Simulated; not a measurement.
Records of electronic-structure calculations.

```xyz
6
Lattice="4.343 0.000 0.000 -2.171 3.761 0.000 0.000 0.000 28.692" Properties=species:S:1:pos:R:3 subject="1T-BiTeI bilayer (AA) in a perpendicular field" method="plane-wave DFT, PBE-D3(BJ), built-in PAW (and 3 further levels or steps)" program="unnamed code" settings_of_one_run="cutoff 420 eV, 12×12×1 k-mesh, smearing width 0.02585 eV, 2 layers, stack 1T-BiTeI bilayer (AA)" cost="10 runs, 23 min in all on 4 threads of Arm Neoverse V1, shared host (the runs of this entry)" notes="The program’s warnings: xc potential rough in thin density. Semilocal functionals give gaps that are too small, and excitons are not included. The field series itself is without spin-orbit coupling." gap_without_field="1.23 eV" ionisation_energy_upper_face="5.08 eV" electron_affinity_upper_face="3.85 eV" step_between_the_vacuum_levels="-0.783 eV" equivalent_conductor_thickness_atoms_held="12.2 Å" largest_split_over_2k_that_stays_linear_in_k_at_0p2_v_a="2.30 eV Å"
I     2.171    1.254    9.000
Bi    0.000    0.000   11.083
Te    0.000    2.507   12.813
I     2.171    1.254   15.883
Bi    0.000    0.000   17.964
Te    0.000    2.507   19.692
```

[Logs are printed without paths, hosts, clocks, repeated set-up lines and the standing remarks that a program may print on its own settings, such as how far it seeks lower states.]

[Hosts, paths, dates, database ids (printed as entryN), source tags and the programs' standing remarks are cut or masked in the printed files.]

[Maps of the electrostatic potential energy from the program leave out the sawtooth potential of an applied field or a dipole correction, so their vacuum need not be flat; planar profiles and work functions include it.]
